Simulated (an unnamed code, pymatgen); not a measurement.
**Indexing a powder pattern**

The list is the powder pattern of one crystalline phase, taken with Co Kα (mean) X-rays, λ = 1.79026 Å. Its formula is ScBi2S4F. Its calculated density is 5.42 g/cm³.

The pattern is calculated, not measured: kinematic powder X-ray diffraction, neutral independent atoms without anomalous dispersion, Lorentz-polarisation factor of an unpolarised beam without monochromator (pymatgen; isotropic B of 0.39 Å² (Bi), 0.63 Å² (Sc), 0.77 Å² (S) and 0.74 Å² (F)). Listed are the 25 strongest lines between 5° and 85°.

| 2θ (°) | I |
| --- | --- |
| 11.067 | 8.2 |
| 22.238 | 34.6 |
| 23.021 | 100.0 |
| 25.609 | 50.5 |
| 32.223 | 86.1 |
| 32.783 | 41.9 |
| 33.629 | 13.5 |
| 34.702 | 28.2 |
| 39.973 | 9.0 |
| 41.149 | 53.9 |
| 47.043 | 48.7 |
| 47.673 | 77.1 |
| 52.622 | 14.5 |
| 53.000 | 23.9 |
| 54.323 | 13.5 |
| 58.168 | 32.1 |
| 59.063 | 12.7 |
| 62.904 | 16.4 |
| 64.250 | 30.0 |
| 67.924 | 13.4 |
| 68.722 | 15.2 |
| 77.943 | 6.8 |
| 78.251 | 7.9 |
| 82.130 | 15.9 |
| 83.344 | 7.5 |

**Task.** Index the lines, give the cell and say what the absences tell of the space group.

The lines index on tetragonal axes, where 1/d² = (h² + k²)/a² + l²/c². Least squares over the listed lines gives 1/a² = 0.049695 and 1/c² = 0.011604 Å⁻².

| 2θ (°) | 1/d² obs | hkl | 1/d² calc |
| --- | --- | --- | --- |
| 11.067 | 0.01160 | 001 | 0.01160 |
| 22.238 | 0.04641 | 002 | 0.04642 |
| 23.021 | 0.04970 | 100 | 0.04970 |
| 25.609 | 0.06130 | 101 | 0.06130 |
| 32.223 | 0.09611 | 102 | 0.09611 |
| 32.783 | 0.09939 | 110 | 0.09939 |
| 33.629 | 0.10444 | 003 | 0.10444 |
| 34.702 | 0.11100 | 111 | 0.11099 |
| 39.973 | 0.14580 | 112 | 0.14581 |
| 41.149 | 0.15413 | 103 | 0.15413 |
| 47.043 | 0.19878 | 200 | 0.19878 |
| 47.673 | 0.20383 | 113 | 0.20383 |
| 52.622 | 0.24520 | 202 | 0.24520 |
| 53.000 | 0.24847 | 210 | 0.24848 |
| 54.323 | 0.26008 | 211 | 0.26008 |
| 58.168 | 0.29489 | 212 | 0.29489 |
| 59.063 | 0.30321 | 203 | 0.30322 |
| 62.904 | 0.33979 | 105 | 0.33979 |

(The table shows the first 18 lines; the rest index alike.) Cell: a = 4.4858 Å, c = 9.2832 Å; volume 186.8 Å³.

In the true structure no condition holds for general hkl: the lattice is primitive. The space group sets no further condition on zones or rows. Absences alone leave P4, P-4, P4/m, P422, P4mm, P-42m, P-4m2 and P4/mmm; intensities must choose among them.

Z = ρV/(1.6605 M) = 5.42 × 186.8/(1.6605 × 610.18) = 1.00, so Z = 1.

The pattern was computed from this structure, ScBi2S4F, P4/mmm (no. 123):

| site | atom | x | y | z |
| --- | --- | --- | --- | --- |
| 2h | Bi | 1/2 | 1/2 | 0.3176 |
| 1a | Sc | 0 | 0 | 0 |
| 4i | S | 0 | 1/2 | 0.1652 |
| 1b | F | 0 | 0 | 1/2 |

A made-up structure: cell and coordinates come from a PBEsol relaxation of a made-up starting structure.

What the underlying runs cost (ScBi2S4F), all on 4 threads of Arm Neoverse V2, shared host:

| program | run | level | atoms | k-mesh | cutoff | wall time |
| --- | --- | --- | --- | --- | --- | --- |
| pymatgen | X-ray powder pattern | – | – | – | – | 1.1 s |
| unnamed code | cell relaxation | PBEsol | 8 | 7×7×3 | 420 eV | 24 s |

[A formula made up here can match a known compound.]
